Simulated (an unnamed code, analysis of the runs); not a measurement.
# chain of 1 furan ring with thiolate ends, between Au electrodes: current against bias, fitted and tested on a withheld row

System: chain of 1 furan ring with thiolate ends, between Au electrodes, 74 Au, 2 S, 4 C, 1 O and 2 H in the cell. Electrodes: Au; the apex atoms were set 7.345 Å apart; the free molecule is Sc1ccc(S)o1. Cell as run: a = 8.825, b = 8.825, c = 28.624 Å, angles 90.0, 90.0, 60.0°, 83 atoms.

Method: DFT PBE, plane waves, PAW; relaxation of a junction, electrodes held but for their tips; Landauer integrals over the computed T(E), interpolated linearly between its energies (unnamed code). In the first junction the transmission at the Fermi level is large, so states of the bridge and its contacts reach the Fermi level; how far they do hangs on a level alignment that a semilocal functional gives only roughly. The mesh of 4 × 4 points across the current is coarse: where the lead's channel count steps, T(E) can show bumps that belong to the mesh. The free region is short: held atoms still bear up to 0.7 eV/Å after a relaxation. Spin-orbit coupling is left out, which matters for the bands of heavy atoms.

Current from the zero-bias T(E). The two levels move by half the bias each and T(E) is held rigid.

Computed values, one withheld:

```
bias (V)  current (μA)
       0          0.00
     0.1          6.53
     0.2         12.52
     0.3             ?
     0.4         21.69
     0.5         25.05
     0.6         28.06
     0.7         30.80
     0.8         33.01
```

Q: What current should the row at bias = 0.3 V hold? Fit a suitable law to the other rows.

**Law.** With a transmission fixed at zero bias and a window split evenly, the current is odd in the bias: the first term is the conductance and the next ones follow the change of the transmission across the window. In symbols, I = c1 V + c3 V³ + c5 V⁵, with current in μA.

**Fit.** Least squares on 7 rows gives c1 = 63.3836, c3 = -61.3338 and c5 = 42.2851.

```
bias (V)  computed     fit  computed − fit
     0.1      6.53   6.277           0.253
     0.2     12.52  12.200           0.320
     0.4     21.69  21.861          -0.171
     0.5     25.05  25.346          -0.296
     0.6     28.06  28.070          -0.010
     0.7     30.80  30.438           0.362
     0.8     33.01  33.160          -0.150
```

In this fit the linear term is a conductance of 0.818 G₀ (G₀ = 77.48 μS).

**Prediction.** At bias = 0.3 V the law predicts 17.462 μA. The computed value is 17.60 μA, 0.138 above the prediction (0.8 % of it). The row lies between fitted rows, so this is an interpolation. The miss is smaller than the rms residual of the fit, 0.250.

Run time: 2.7 min on 1 × NVIDIA GB200 (shared by up to 2 runs) with 16 threads of Arm Neoverse V2, shared host (unnamed code, SCF, transmission and DOS, PBE, H2Au74C4S2O, 83 atoms, k-mesh 4×4×1, cutoff 420 eV).

[Logs are printed without paths, hosts, clocks, repeated set-up lines and the standing remarks that a program may print on its own settings, such as how far it seeks lower states.]

[Hosts, paths, dates, database ids (printed as entryN), source tags and the programs' standing remarks are cut or masked in the printed files.]
